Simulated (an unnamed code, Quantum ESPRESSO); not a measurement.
# Mode couplings of MnRh (Pm-3m) in a second program, part 2 of 4

Each step names its level of theory.

So far. Step 2 (Relaxation): The largest force is now zero by symmetry and the largest stress component 0.025 GPa. Step 3 (Ground state with pw.x): With these potentials, mesh and smearing the cell is at 0.48 GPa. The relaxed cell has a = 2.988 Å (conventional setting).

## 4. Phonons and couplings with ph.x: Methfessel–Paxton smearing of 0.2 eV

Level of this step: DFT PBEsol, scalar-relativistic, plane waves, GBRV ultrasoft pseudopotentials (Quantum ESPRESSO).

ph.x gives each mode's frequency and linewidth; λ of a mode follows from Gaussian double-delta sums over the k mesh, here at four widths.

ph.in reads:

```
phonons and couplings
&INPUTPH
  prefix          = 'x'
  outdir          = './tmp'
  tr2_ph          = 1.0d-15
  fildyn          = 'x.dyn'
  fildvscf        = 'dvscf'
  ldisp           = .true.
  nq1             = 2
  nq2             = 2
  nq3             = 2
  electron_phonon = 'simple'
  el_ph_ngauss    = 0
  el_ph_sigma     = 0.00734986
  el_ph_nsigma    = 4
  alpha_mix(1)    = 0.5
  amass(1)        = 54.938
  amass(2)        = 102.9055
/
```

The run is started by

```sh
> OMP_NUM_THREADS=1 mpirun -n 4 ph.x -nk 4 -in ph.in > ph.x.log
```

The program printed:

```text
[banner, memory and clock lines left out]
Program PHONON v.7.5

     ./tmp/x.save/

     IMPORTANT: XC functional enforced from input :
     Exchange-correlation= PBESOL
                           (   1   4  10   8   0   0   0)
     Any further DFT definition will be discarded
     Please, verify this is what you really want

     G-vector sticks info

     Check: negative core charge=   -0.000022

     negative rho (up, down):  2.560E-02 2.899E-02
     Reading collected, re-writing distributed wavefunctions in ./tmp/

     Dynamical matrices for ( 2, 2, 2)  uniform grid of q-points
     (   4 q-points):
       N         xq(1)         xq(2)         xq(3)
       1   0.000000000   0.000000000   0.000000000
       2   0.000000000   0.000000000  -0.500000000
       3   0.000000000  -0.500000000  -0.500000000
       4  -0.500000000  -0.500000000  -0.500000000

     Number and degeneracy of irreps per q-point
       N         xq(1)         xq(2)         xq(3)   N irreps
       1   0.000000000   0.000000000   0.000000000       2
        3   3
       2   0.000000000   0.000000000  -0.500000000       4
        1   2   1   2
       3   0.000000000  -0.500000000  -0.500000000       4
        1   1   2   2
       4  -0.500000000  -0.500000000  -0.500000000       2
        3   3

     Saving dvscf to file. Distribute only q points, not irreducible representations.

     Calculation of q =    0.0000000   0.0000000   0.0000000

     phonons and couplings

     bravais-lattice index     =            1
     lattice parameter (alat)  =       5.6463  a.u.
     unit-cell volume          =     180.0099 (a.u.)^3
     number of atoms/cell      =            2
     number of atomic types    =            2
     kinetic-energy cut-off    =      52.0000  Ry
     charge density cut-off    =     416.0000  Ry
     convergence threshold     =      1.0E-15
     beta                      =       0.5000
     number of iterations used =            4
     Exchange-correlation= PBESOL
                           (   1   4  10   8   0   0   0)

     celldm(1)=    5.64632  celldm(2)=    0.00000  celldm(3)=    0.00000
     celldm(4)=    0.00000  celldm(5)=    0.00000  celldm(6)=    0.00000

     crystal axes: (cart. coord. in units of alat)
               a(1) = (  1.0000  0.0000  0.0000 )
               a(2) = (  0.0000  1.0000  0.0000 )
               a(3) = (  0.0000  0.0000  1.0000 )

     reciprocal axes: (cart. coord. in units 2 pi/alat)
               b(1) = (  1.0000  0.0000  0.0000 )
               b(2) = (  0.0000  1.0000  0.0000 )
               b(3) = (  0.0000  0.0000  1.0000 )

     Atoms inside the unit cell:

     Cartesian axes

     site n.  atom      mass           positions (alat units)
        1  Mn     54.9380   tau(    1) = (    0.00000    0.00000    0.00000  )
        2  Rh    102.9055   tau(    2) = (    0.50000    0.50000    0.50000  )

     Computing dynamical matrix for
                    q = (   0.0000000   0.0000000   0.0000000 )

     49 Sym.Ops. (with q -> -q+G )

     G cutoff =  335.9421  (  25677 G-vectors)     FFT grid: ( 40, 40, 40)
     G cutoff =  167.9711  (   9045 G-vectors)  smooth grid: ( 25, 25, 25)

     number of k points=    70  Methfessel-Paxton smearing, width (Ry)=  0.0147

     PseudoPot. # 1 for Mn read from file:
     ./pseudo/Mn.upf
     Pseudo is Ultrasoft + core correction, Zval = 15.0
     Using radial grid of  859 points,  6 beta functions with:
                l(1) =   0
                l(2) =   0
                l(3) =   1
                l(4) =   1
                l(5) =   2
                l(6) =   2
     Q(r) pseudized with  8 coefficients,  rinner =    0.950   0.950   0.950
                                                       0.950   0.950

     PseudoPot. # 2 for Rh read from file:
     ./pseudo/Rh.upf
     Pseudo is Ultrasoft + core correction, Zval = 15.0
     Using radial grid of  969 points,  7 beta functions with:
                l(1) =   0
                l(2) =   0
                l(3) =   1
                l(4) =   1
                l(5) =   2
                l(6) =   2
                l(7) =   2
     Q(r) pseudized with  8 coefficients,  rinner =    1.200   1.200   1.200
                                                       1.200   1.200

     Mode symmetry, O_h (m-3m)  point group:

     Atomic displacements:
     There are    2 irreducible representations

     Representation     1      3 modes -  To be done

     Representation     2      3 modes -  To be done

     Alpha used in Ewald sum =   2.8000

     negative rho (up, down):  2.560E-02 2.899E-02

     Representation #   1 modes #   1   2   3

     Self-consistent Calculation

     Pert. #  1: Fermi energy shift (Ry) =     0.0000E+00     0.0000E+00
     Pert. #  2: Fermi energy shift (Ry) =     0.0000E+00     0.0000E+00
     Pert. #  3: Fermi energy shift (Ry) =     0.0000E+00     0.0000E+00

      thresh= 1.000E-02 alpha_mix =  0.500 |ddv_scf|^2 =  2.340E-06

     Pert. #  1: Fermi energy shift (Ry) =     0.0000E+00     0.0000E+00
     Pert. #  2: Fermi energy shift (Ry) =     0.0000E+00     0.0000E+00
     Pert. #  3: Fermi energy shift (Ry) =     0.0000E+00     0.0000E+00

      thresh= 1.530E-04 alpha_mix =  0.500 |ddv_scf|^2 =  1.709E-08

     Pert. #  1: Fermi energy shift (Ry) =     0.0000E+00     0.0000E+00
     Pert. #  2: Fermi energy shift (Ry) =     0.0000E+00     0.0000E+00
     Pert. #  3: Fermi energy shift (Ry) =     0.0000E+00     0.0000E+00

      thresh= 1.307E-05 alpha_mix =  0.500 |ddv_scf|^2 =  1.753E-09

     Pert. #  1: Fermi energy shift (Ry) =     0.0000E+00     0.0000E+00
     Pert. #  2: Fermi energy shift (Ry) =     0.0000E+00     0.0000E+00
     Pert. #  3: Fermi energy shift (Ry) =     0.0000E+00     0.0000E+00

      thresh= 4.187E-06 alpha_mix =  0.500 |ddv_scf|^2 =  3.826E-11

     Pert. #  1: Fermi energy shift (Ry) =     0.0000E+00     0.0000E+00
     Pert. #  2: Fermi energy shift (Ry) =     0.0000E+00     0.0000E+00
     Pert. #  3: Fermi energy shift (Ry) =     0.0000E+00     0.0000E+00

      thresh= 6.186E-07 alpha_mix =  0.500 |ddv_scf|^2 =  5.534E-13

     Pert. #  1: Fermi energy shift (Ry) =     0.0000E+00     0.0000E+00
[...]
thresh= 7.439E-08 alpha_mix =  0.500 |ddv_scf|^2 =  2.051E-14

[...]
thresh= 1.432E-08 alpha_mix =  0.500 |ddv_scf|^2 =  3.778E-15

[...]
thresh= 6.147E-09 alpha_mix =  0.500 |ddv_scf|^2 =  1.896E-16

     End of self-consistent calculation

     Convergence has been achieved

     Representation #   2 modes #   4   5   6

     Self-consistent Calculation

[...]
k(    6) = (  -0.5000000  -0.5000000  -0.2500000), wk =   0.0000000
        k(    7) = (   0.0000000   0.0000000   0.3750000), wk =   0.0117188
        k(    8) = (  -0.5000000  -0.5000000  -0.1250000), wk =   0.0000000
        k(    9) = (   0.0000000   0.0000000  -0.5000000), wk =   0.0058594
        k(   10) = (  -0.5000000  -0.5000000  -1.0000000), wk =   0.0000000
        k(   11) = (   0.0000000   0.1250000   0.1250000), wk =   0.0234375
        k(   12) = (  -0.5000000  -0.3750000  -0.3750000), wk =   0.0000000
        k(   13) = (   0.0000000   0.1250000   0.2500000), wk =   0.0468750
        k(   14) = (  -0.5000000  -0.3750000  -0.2500000), wk =   0.0000000
        k(   15) = (   0.0000000   0.1250000   0.3750000), wk =   0.0468750
        k(   16) = (  -0.5000000  -0.3750000  -0.1250000), wk =   0.0000000
[...]
k(   63) = (   0.3750000   0.3750000   0.3750000), wk =   0.0156250
        k(   64) = (  -0.1250000  -0.1250000  -0.1250000), wk =   0.0000000
        k(   65) = (   0.3750000   0.3750000  -0.5000000), wk =   0.0234375
        k(   66) = (  -0.1250000  -0.1250000  -1.0000000), wk =   0.0000000
        k(   67) = (   0.3750000  -0.5000000  -0.5000000), wk =   0.0117188
        k(   68) = (  -0.1250000  -1.0000000  -1.0000000), wk =   0.0000000
        k(   69) = (  -0.5000000  -0.5000000  -0.5000000), wk =   0.0019531
        k(   70) = (  -1.0000000  -1.0000000  -1.0000000), wk =   0.0000000

     Dense  grid:    25677 G-vectors     FFT dimensions: (  40,  40,  40)

     Smooth grid:     9045 G-vectors     FFT dimensions: (  25,  25,  25)

     Check: negative core charge=   -0.000022

     The potential is recalculated from file :
     ./tmp/_ph0/x.q_4/x.save/charge-density

     negative rho (up, down):  2.560E-02 2.899E-02
     Starting wfcs are   25 atomic wfcs

     Band Structure Calculation
     Davidson diagonalization with overlap

     ethr =  3.33E-11,  avg # of iterations = 11.0

     End of band structure calculation

     Number of k-points >= 100: set verbosity='high' to print the bands.

     the Fermi energy is    19.0168 ev

     Writing config to output data dir ./tmp/_ph0/x.q_4/x.save/ :
     XML data file

     phonons and couplings

     bravais-lattice index     =            1
     lattice parameter (alat)  =       5.6463  a.u.
     unit-cell volume          =     180.0099 (a.u.)^3
     number of atoms/cell      =            2
     number of atomic types    =            2
     kinetic-energy cut-off    =      52.0000  Ry
     charge density cut-off    =     416.0000  Ry
     convergence threshold     =      1.0E-15
     beta                      =       0.5000
     number of iterations used =            4
     Exchange-correlation= PBESOL
                           (   1   4  10   8   0   0   0)

     celldm(1)=    5.64632  celldm(2)=    0.00000  celldm(3)=    0.00000
     celldm(4)=    0.00000  celldm(5)=    0.00000  celldm(6)=    0.00000

     crystal axes: (cart. coord. in units of alat)
               a(1) = (  1.0000  0.0000  0.0000 )
               a(2) = (  0.0000  1.0000  0.0000 )
               a(3) = (  0.0000  0.0000  1.0000 )

     reciprocal axes: (cart. coord. in units 2 pi/alat)
               b(1) = (  1.0000  0.0000  0.0000 )
               b(2) = (  0.0000  1.0000  0.0000 )
               b(3) = (  0.0000  0.0000  1.0000 )

     Atoms inside the unit cell:

     Cartesian axes

     site n.  atom      mass           positions (alat units)
        1  Mn     54.9380   tau(    1) = (    0.00000    0.00000    0.00000  )
        2  Rh    102.9055   tau(    2) = (    0.50000    0.50000    0.50000  )

     Computing dynamical matrix for
                    q = (  -0.5000000  -0.5000000  -0.5000000 )

     49 Sym.Ops. (with q -> -q+G )

     G cutoff =  335.9421  (  25677 G-vectors)     FFT grid: ( 40, 40, 40)
     G cutoff =  167.9711  (   9045 G-vectors)  smooth grid: ( 25, 25, 25)

     number of k points=   140  Methfessel-Paxton smearing, width (Ry)=  0.0147

     PseudoPot. # 1 for Mn read from file:
     ./pseudo/Mn.upf
     Pseudo is Ultrasoft + core correction, Zval = 15.0
     Using radial grid of  859 points,  6 beta functions with:
[...]
l(6) =   2
     Q(r) pseudized with  8 coefficients,  rinner =    0.950   0.950   0.950
                                                       0.950   0.950

     PseudoPot. # 2 for Rh read from file:
     ./pseudo/Rh.upf
     Pseudo is Ultrasoft + core correction, Zval = 15.0
     Using radial grid of  969 points,  7 beta functions with:
                l(1) =   0
                l(2) =   0
                l(3) =   1
                l(4) =   1
                l(5) =   2
                l(6) =   2
                l(7) =   2
     Q(r) pseudized with  8 coefficients,  rinner =    1.200   1.200   1.200
                                                       1.200   1.200

     Mode symmetry, O_h (m-3m)  point group:

     Atomic displacements:
     There are    2 irreducible representations

     Representation     1      3 modes -  To be done

     Representation     2      3 modes -  To be done

     Alpha used in Ewald sum =   2.8000

     negative rho (up, down):  2.560E-02 2.899E-02

     Representation #   1 modes #   1   2   3

     Self-consistent Calculation

[...]
End of self-consistent calculation

     Convergence has been achieved

     Representation #   2 modes #   4   5   6

     Self-consistent Calculation

      thresh= 1.000E-02 alpha_mix =  0.500 |ddv_scf|^2 =  7.499E-06

      thresh= 2.738E-04 alpha_mix =  0.500 |ddv_scf|^2 =  9.368E-08

      thresh= 3.061E-05 alpha_mix =  0.500 |ddv_scf|^2 =  6.228E-09

      thresh= 7.892E-06 alpha_mix =  0.500 |ddv_scf|^2 =  1.168E-10

      thresh= 1.081E-06 alpha_mix =  0.500 |ddv_scf|^2 =  9.249E-13

      thresh= 9.617E-08 alpha_mix =  0.500 |ddv_scf|^2 =  7.155E-14

      thresh= 2.675E-08 alpha_mix =  0.500 |ddv_scf|^2 =  3.883E-15

      thresh= 6.231E-09 alpha_mix =  0.500 |ddv_scf|^2 =  2.581E-16

     End of self-consistent calculation

     Convergence has been achieved

     Number of q in the star =    1
     List of q in the star:
          1  -0.500000000  -0.500000000  -0.500000000

     Diagonalizing the dynamical matrix

     q = (   -0.500000000  -0.500000000  -0.500000000 )

 **************************************************************************
     freq (    1) =       5.747967 [THz] =     191.731528 [cm-1]
     freq (    2) =       5.747967 [THz] =     191.731528 [cm-1]
     freq (    3) =       5.747967 [THz] =     191.731528 [cm-1]
     freq (    4) =       6.849754 [THz] =     228.483209 [cm-1]
     freq (    5) =       6.849754 [THz] =     228.483209 [cm-1]
     freq (    6) =       6.849754 [THz] =     228.483209 [cm-1]
 **************************************************************************

     Mode symmetry, O_h (m-3m)  point group:

     freq (   1-   3) =        191.7  [cm-1]   --> T_2g G_25' G_5+
     freq (   4-   6) =        228.5  [cm-1]   --> T_1u G_15  G_4-

     Gaussian Broadening:   0.007 Ry, ngauss=   0
     DOS = 15.249818 states/spin/Ry/Unit Cell at Ef= 19.021149 eV
     double delta at Ef =**********
[...]
Gaussian Broadening:   0.015 Ry, ngauss=   0
     DOS = 12.016492 states/spin/Ry/Unit Cell at Ef= 19.018911 eV
     double delta at Ef =654.602591
[...]
Gaussian Broadening:   0.022 Ry, ngauss=   0
     DOS = 10.955119 states/spin/Ry/Unit Cell at Ef= 19.022405 eV
     double delta at Ef =475.440478
[...]
lambda(    5)=  0.0965   gamma=   47.37 GHz
     lambda(    6)=  0.0965   gamma=   47.37 GHz

     Gaussian Broadening:   0.029 Ry, ngauss=   0
     DOS = 10.595325 states/spin/Ry/Unit Cell at Ef= 19.027528 eV
     double delta at Ef =399.646418
     lambda(    1)=  0.0798   gamma=   26.69 GHz
     lambda(    2)=  0.0798   gamma=   26.69 GHz
     lambda(    3)=  0.0798   gamma=   26.69 GHz
     lambda(    4)=  0.0785   gamma=   37.26 GHz
     lambda(    5)=  0.0785   gamma=   37.26 GHz
     lambda(    6)=  0.0785   gamma=   37.26 GHz
```

This step gave:

| Quantity | Value |
| --- | --- |
| highest frequency, solved or plainly interpolated | 290.1 cm⁻¹ |
| omega log against width | 21.99, 22.4, 22.32, 22.13 meV, at widths 0.1 to 0.4 eV |

As ph.x prints them, no sum rule imposed; at the zone centre the sum is no linewidth. Double-delta sums:

| q1 | q2 | q3 | star | mode | omega (meV) | lambda_q, sigma 0.1 eV | lambda_q, sigma 0.2 eV | lambda_q, sigma 0.3 eV | lambda_q, sigma 0.4 eV | half width at sigma 0.2 (meV) |
| --- | --- | --- | --- | --- | --- | --- | --- | --- | --- | --- |
| 0 | 0 | 0 | 1 | 1 | -0.1798 | 0 | 0 | 0 | 0 | 4.14e-5 |
| 0 | 0 | 0 | 1 | 2 | -0.1798 | 0 | 0 | 0 | 0 | 4.14e-5 |
| 0 | 0 | 0 | 1 | 3 | -0.1798 | 0 | 0 | 0 | 0 | 4.14e-5 |
| 0 | 0 | 0 | 1 | 4 | 28.23 | 0.1767 | 0.1065 | 0.0633 | 0.0458 | 0.2353 |
| 0 | 0 | 0 | 1 | 5 | 28.23 | 0.1767 | 0.1065 | 0.0633 | 0.0458 | 0.2353 |
| 0 | 0 | 0 | 1 | 6 | 28.23 | 0.1767 | 0.1065 | 0.0633 | 0.0458 | 0.2353 |
| 0 | 0 | 0.5 | 3 | 1 | 18.18 | 0.2088 | 0.1327 | 0.1066 | 0.0934 | 0.1217 |
| 0 | 0 | 0.5 | 3 | 2 | 18.18 | 0.2088 | 0.1327 | 0.1066 | 0.0934 | 0.1217 |
| 0 | 0 | 0.5 | 3 | 3 | 21.57 | 0.2214 | 0.1457 | 0.1007 | 0.0767 | 0.188 |
| 0 | 0 | 0.5 | 3 | 4 | 24.1 | 0.1448 | 0.1053 | 0.0791 | 0.0638 | 0.1697 |
| 0 | 0 | 0.5 | 3 | 5 | 24.1 | 0.1448 | 0.1053 | 0.0791 | 0.0638 | 0.1697 |
| 0 | 0 | 0.5 | 3 | 6 | 35.97 | 0.0796 | 0.0515 | 0.0407 | 0.0379 | 0.185 |
| 0 | 0.5 | 0.5 | 3 | 1 | 16.73 | 0.1781 | 0.0849 | 0.0597 | 0.0547 | 0.06592 |
| 0 | 0.5 | 0.5 | 3 | 2 | 16.73 | 0.1781 | 0.0849 | 0.0597 | 0.0547 | 0.06592 |
| 0 | 0.5 | 0.5 | 3 | 3 | 20.62 | 0.0148 | 0.018 | 0.0393 | 0.052 | 0.02126 |
| 0 | 0.5 | 0.5 | 3 | 4 | 25.22 | 0.0128 | 0.0114 | 0.0118 | 0.0114 | 0.02006 |
| 0 | 0.5 | 0.5 | 3 | 5 | 34.05 | 0.0502 | 0.0379 | 0.0263 | 0.02 | 0.1218 |
| 0 | 0.5 | 0.5 | 3 | 6 | 34.05 | 0.0502 | 0.0379 | 0.0263 | 0.02 | 0.1218 |
| 0.5 | 0.5 | 0.5 | 1 | 1 | 23.77 | 0.2286 | 0.1399 | 0.1003 | 0.0798 | 0.2193 |
| 0.5 | 0.5 | 0.5 | 1 | 2 | 23.77 | 0.2286 | 0.1399 | 0.1003 | 0.0798 | 0.2193 |
| 0.5 | 0.5 | 0.5 | 1 | 3 | 23.77 | 0.2286 | 0.1399 | 0.1003 | 0.0798 | 0.2193 |
| 0.5 | 0.5 | 0.5 | 1 | 4 | 28.33 | 0.2108 | 0.1303 | 0.0965 | 0.0785 | 0.2902 |
| 0.5 | 0.5 | 0.5 | 1 | 5 | 28.33 | 0.2108 | 0.1303 | 0.0965 | 0.0785 | 0.2902 |
| 0.5 | 0.5 | 0.5 | 1 | 6 | 28.33 | 0.2108 | 0.1303 | 0.0965 | 0.0785 | 0.2902 |

Mean over the q mesh without its centre; few wavevectors enter, so none of the widths can be taken as converged. The coupling constant λ, lambda by Gaussian width:

| Gaussian width (eV) | coupling constant λ, lambda |
| --- | --- |
| 0.100 | 0.828 |
| 0.200 | 0.522 |
| 0.300 | 0.400 |
| 0.400 | 0.343 |

λ runs from 0.828 at 0.1 eV to 0.343 at 0.4 eV.

[end of part 2 of 4]

[Logs are printed without paths, hosts, clocks, repeated set-up lines and the standing remarks that a program may print on its own settings, such as how far it seeks lower states.]

[Hosts, paths, dates, database ids (printed as entryN), source tags and the programs' standing remarks are cut or masked in the printed files.]
